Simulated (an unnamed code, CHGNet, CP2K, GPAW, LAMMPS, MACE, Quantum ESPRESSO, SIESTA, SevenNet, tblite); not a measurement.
# Running glassy 60SiO2-7Al2O3-17Li2O-17SrO (mol %) (89 atoms) with CP2K, part 2 of 2

Wanted: CP2K inputs and outputs for glassy 60SiO2-7Al2O3-17Li2O-17SrO (mol %) (89 atoms), checked against a plane-wave reference.

Program: CP2K 2026.2; the method stands at each step. Banners, paths, timers and routine set-up lines are dropped from the logs unmarked, and long logs keep their key lines alone; longer cuts are marked.

So far. Step 2 (PBE, DZVP-MOLOPT-SR, 800/50 Ry, OT DIIS): Forces lie 6.2 % from the reference's. Step 3 (PBE, DZVP-MOLOPT-SR, 800/50 Ry, TRS4 filter 1e-07, SCF …): Against the first run (6.2 %), the force difference from the reference is 6.4 % (12 SCF steps against 36).

## 4. PBE, DZVP-MOLOPT-SR, 280/50 Ry, OT DIIS

Method: Kohn-Sham DFT, PBE, GTH-PBE pseudopotentials, Gaussian and plane waves, DZVP-MOLOPT-SR-GTH, orbital transformation.

Contents of input.inp:

```
&GLOBAL
  PROJECT cell
  RUN_TYPE ENERGY_FORCE
  PRINT_LEVEL LOW
&END GLOBAL
&FORCE_EVAL
  METHOD QS
  STRESS_TENSOR ANALYTICAL
  &DFT
    BASIS_SET_FILE_NAME BASIS_MOLOPT
    POTENTIAL_FILE_NAME GTH_POTENTIALS
    &MGRID
      CUTOFF 280
      REL_CUTOFF 50
    &END MGRID
    &QS
      EPS_DEFAULT 1.0E-12
    &END QS
    &SCF
      SCF_GUESS ATOMIC
      EPS_SCF 1.0E-06
      MAX_SCF 30
      &OT
        MINIMIZER DIIS
        PRECONDITIONER FULL_ALL
        ENERGY_GAP 0.001
      &END OT
      &OUTER_SCF
        EPS_SCF 1.0E-06
        MAX_SCF 8
      &END OUTER_SCF
      &PRINT
        &RESTART OFF
        &END RESTART
      &END PRINT
    &END SCF
    &XC
      &XC_FUNCTIONAL PBE
      &END XC_FUNCTIONAL
    &END XC
    &PRINT
      &MULLIKEN ON
      &END MULLIKEN
      &HIRSHFELD ON
        SHAPE_FUNCTION DENSITY
      &END HIRSHFELD
      &MO_CUBES
        NHOMO 1
        NLUMO 4
        WRITE_CUBE F
      &END MO_CUBES
    &END PRINT
  &END DFT
  &SUBSYS
    &CELL
      A 10.42707 0.00000 0.00000
      B 0.00000 10.42707 0.00000
      C 0.00000 0.00000 10.42707
    &END CELL
    &COORD
      Si 4.05519 0.43387 0.85398
      Si 3.09674 2.02462 5.90214
      Si 7.29019 3.02197 7.90455
      Si 7.70321 7.30708 9.14120
      Si 4.84098 0.20281 3.99805
      Si 9.05695 2.73471 1.58648
      Si 7.02263 7.49435 3.08787
      Si 5.31113 4.93440 2.72511
      Si 7.04422 7.86284 6.28127
      Si 2.51657 4.13089 3.66814
      Si 1.53372 1.85122 1.65415
      Si 1.21528 8.66938 6.26719
      Si 4.10065 8.06774 5.61811
      Si 6.96445 4.51586 0.10281
      Si 0.83542 9.49906 3.21894
      Si 0.27726 2.32107 6.76435
      Si 2.47820 5.52770 10.02761
      Si 6.82942 4.65433 5.28746
      Al 2.42940 8.24844 1.03478
      Al 10.28537 9.03589 9.37738
[... 65 atom lines left out ...]
      O 6.76602 8.74643 2.21210
      O 3.97678 0.96586 5.08758
      O 2.22868 2.87933 2.58143
      O 9.04371 10.20560 9.36121
    &END COORD
    &KIND Si
      BASIS_SET DZVP-MOLOPT-SR-GTH-q4
      POTENTIAL GTH-PBE-q4
    &END KIND
    &KIND Al
      BASIS_SET DZVP-MOLOPT-SR-GTH-q3
      POTENTIAL GTH-PBE-q3
    &END KIND
    &KIND Li
      BASIS_SET DZVP-MOLOPT-SR-GTH-q3
      POTENTIAL GTH-PBE-q3
    &END KIND
    &KIND Sr
      BASIS_SET DZVP-MOLOPT-SR-GTH-q10
      POTENTIAL GTH-PBE-q10
    &END KIND
    &KIND O
      BASIS_SET DZVP-MOLOPT-SR-GTH-q6
      POTENTIAL GTH-PBE-q6
    &END KIND
  &END SUBSYS
  &PRINT
    &FORCES ON
    &END FORCES
    &STRESS_TENSOR ON
    &END STRESS_TENSOR
  &END PRINT
&END FORCE_EVAL
```

The run is started by

```bash
> OMP_NUM_THREADS=2 cp2k.psmp -i input.inp > output.txt
```

Numbers of over 12 decimals in the logs are rounded to 6 here.

The program printed:

```text
CP2K| version string:                                       CP2K version 2026.2
 CP2K| Input file name                                                 input.inp
 GLOBAL| Basis set file name                                        BASIS_MOLOPT
 GLOBAL| Potential file name                                      GTH_POTENTIALS
 GLOBAL| Run type                                                   ENERGY_FORCE
 GLOBAL| Total number of message passing processes                             1
 GLOBAL| Number of threads for this process                                    2
[... lines left out ...]
 Number of electrons:                                                        476
[... lines left out ...]
  Step     Update method    Convergence         Total energy    Change
[... lines left out ...]
  Total energy:                                             -1145.824371
[... lines left out ...]
  Step     Update method    Convergence         Total energy    Change
[... lines left out ...]
  *** SCF run converged in     6 steps ***
[... lines left out ...]
  Total energy:                                             -1145.825348
[... lines left out ...]
  outer SCF loop converged in   2 iterations or   36 steps
[... lines left out ...]
 Fermi Energy [eV] :    4.266105
[... lines left out ...]
 WARNING : did not converge in ot_eigensolver
 number of iterations          299  exceeded maximum
 current gradient / target gradient   1.5424829048716112E-005  /    1.0000000000000001E-005
       0.24139414      0.27528923      0.29838090      0.30733567
 HOMO - LUMO gap [eV] :    2.302564
 ENERGY| Total FORCE_EVAL ( QS ) energy [hartree]          -1145.825348
 FORCES| Atomic forces [hartree/bohr]
 FORCES|   Atom     x               y               z               |f|
 FORCES|      1 -1.89552351E-02  1.59731736E-02  9.14675295E-02   9.47668305E-02
 FORCES|      2 -1.09274716E-02 -1.06770334E-02 -1.69324662E-04   1.52786566E-02
 FORCES|      3  4.36255379E-02  4.71702160E-02 -2.64498130E-02   6.94824398E-02
[...]
FORCES|     88  1.72750793E-02  4.47963781E-02  2.80357894E-02   5.55981056E-02
 FORCES|     89 -1.62161986E-02  3.05357640E-02 -8.34091816E-03   3.55664012E-02
 FORCES| Sum     1.40307566E-02  1.85866001E-02  2.50222728E-03
 FORCES| Total atomic force                                       2.34218909E-02
 STRESS| Analytical stress tensor [bar]
 STRESS|                        x                   y                   z
 STRESS|      x        6.00508031595E+04  -5.47628369981E+03  -1.11543148042E+04
 STRESS|      y       -5.47628369981E+03   5.57162791248E+04   1.29196173446E+04
 STRESS|      z       -1.11543148042E+04   1.29196173446E+04   2.39256506965E+04
 STRESS| 1/3 Trace                                             4.65642443269E+04
```

The solver for the empty levels stopped short of its threshold, so the gap is rough.

Against the reference:

```yaml
r_m_s_force_component: 1.461 eV/Å
r_m_s_difference_of_force_components: 135.8 meV/Å
longest_difference_of_force_vectors: 525.3 meV/Å
force_difference_over_r_m_s_force: 9.456 %
slope_of_forces_against_the_reference_s: 1.014
correlation_of_force_components: 0.9958
spacing_of_highest_filled_and_lowest_empty_level: 2.303 eV
gap_difference: -0.1612 eV
pressure: 4.656 GPa
pressure_difference: 0.329 GPa
energy_less_the_same_level_run_s: -5.074 meV/atom
r_m_s_force_difference_from_the_same_level_run: 108.7 meV/Å
```

This is a coarse setting, run to see what it loses.

Against the first run (6.2 %), the force difference from the reference is 9.5 %: the grid matters here.

The forces add up to 1.2 eV/Å instead of zero, usually a sign of too coarse a grid.

## 5. Side by side

Differences are against the plane-wave reference, forces as r.m.s. over components; share is that over the reference's r.m.s. force, slope the least-squares factor from reference forces to these. Total energies of different programs have different zeros and aren't compared.

| run | Δ force, r.m.s. (meV/Å) | share (%) | slope | Δ pressure (GPa) | Δ gap (eV) |
| --- | --- | --- | --- | --- | --- |
| reference | - | - | - | - | - |
| CP2K PBE, DZVP-MOLOPT-SR, 800/50 Ry, OT DIIS | 88.4 | 6.15 | 1.009 | 0.0955 | -0.152 |
| CP2K PBE, DZVP-MOLOPT-SR, 800/50 Ry, TRS4 filter 1e-07, SCF 1e-07 | 92.6 | 6.45 | 1.011 | 0.106 | - |
| CP2K PBE, DZVP-MOLOPT-SR, 280/50 Ry, OT DIIS (coarse) | 136 | 9.46 | 1.014 | 0.329 | -0.161 |

Rows marked coarse were listed beforehand as settings not expected to be converged; some can still land near the reference.

Mean charges by element (e), by run and scheme:

| run | scheme | Si | Al | Li | Sr | O |
| --- | --- | --- | --- | --- | --- | --- |
| reference | Löwdin | +1.69 | +1.25 | +0.78 | +1.84 | -0.89 |
| CP2K PBE, DZVP-MOLOPT-SR, 800/50 Ry, OT DIIS | Mulliken | +0.76 | +1.12 | +0.69 | +1.26 | -0.60 |
| CP2K PBE, DZVP-MOLOPT-SR, 800/50 Ry, OT DIIS | Hirshfeld | +0.51 | +0.50 | +0.23 | +0.59 | -0.32 |
| CP2K PBE, DZVP-MOLOPT-SR, 800/50 Ry, TRS4 filter 1e-07, SCF 1e-07 | Mulliken | +0.76 | +1.12 | +0.69 | +1.26 | -0.60 |

The reference's Löwdin charges lack the electrons that the projection spills, 0.068 e an atom on average.

Within one program, basis, potentials and functional, energies share a zero. Each run against its twin at the usual cutoff or grid and solver:

| run | twin | Δ energy (meV/atom) | Δ force, r.m.s. (meV/Å) |
| --- | --- | --- | --- |
| CP2K PBE, DZVP-MOLOPT-SR, 800/50 Ry, TRS4 filter 1e-07, SCF 1e-07 | DZVP-MOLOPT-SR, 800/50 Ry, OT DIIS | 0.0099 | 11.4 |
| CP2K PBE, DZVP-MOLOPT-SR, 280/50 Ry, OT DIIS | DZVP-MOLOPT-SR, 800/50 Ry, OT DIIS | -5.07 | 109 |

## 6. What came out

```yaml
nearest_in_forces: CP2K PBE, DZVP-MOLOPT-SR, 800/50 Ry, OT DIIS, 6.2 %
```

**Reading.** The PBE runs in local orbitals, coarse settings apart, differ by 6.2 % (CP2K PBE, DZVP-MOLOPT-SR, 800/50 Ry, OT DIIS) to 6.4 % (CP2K PBE, DZVP-MOLOPT-SR, 800/50 Ry, TRS4 filter 1e-07, SCF 1e-07); basis, grid and potentials can all enter. Runs with settings chosen to be coarse differ by 9.5 % (CP2K PBE, DZVP-MOLOPT-SR, 280/50 Ry, OT DIIS), their programs' other errors included. At the same functional, gaps differ from the reference's 2.46 eV by between -0.16 and -0.15 eV. Charges hang on scheme and program or settings: among these rows the mean for Sr runs from +0.59 to +1.84 e. The quench rate of 50 K/ps is many orders above laboratory rates, so the cell is likely richer in defects and strain than a real sample. The network of bonds at the start is that of the classical potential that made the cell, and needn't be the one that DFT or experiment would give. The reference's stress is far from hydrostatic: its diagonal is 5.7, 5.4, 1.9 GPa, compression counted positive. The electronic-structure runs sample only Γ, in a cell whose shortest periodic width is 10 Å.

[Also dropped from logs without a mark: logging warnings of Python, and SIESTA's first energy breakdown and zero terms.]

[Logs are printed without paths, hosts, clocks, repeated set-up lines and the standing remarks that a program may print on its own settings, such as how far it seeks lower states.]

[Hosts, paths, dates, database ids (printed as entryN), source tags and the programs' standing remarks are cut or masked in the printed files.]

[This study's Quantum ESPRESSO runs used version 7.5.]
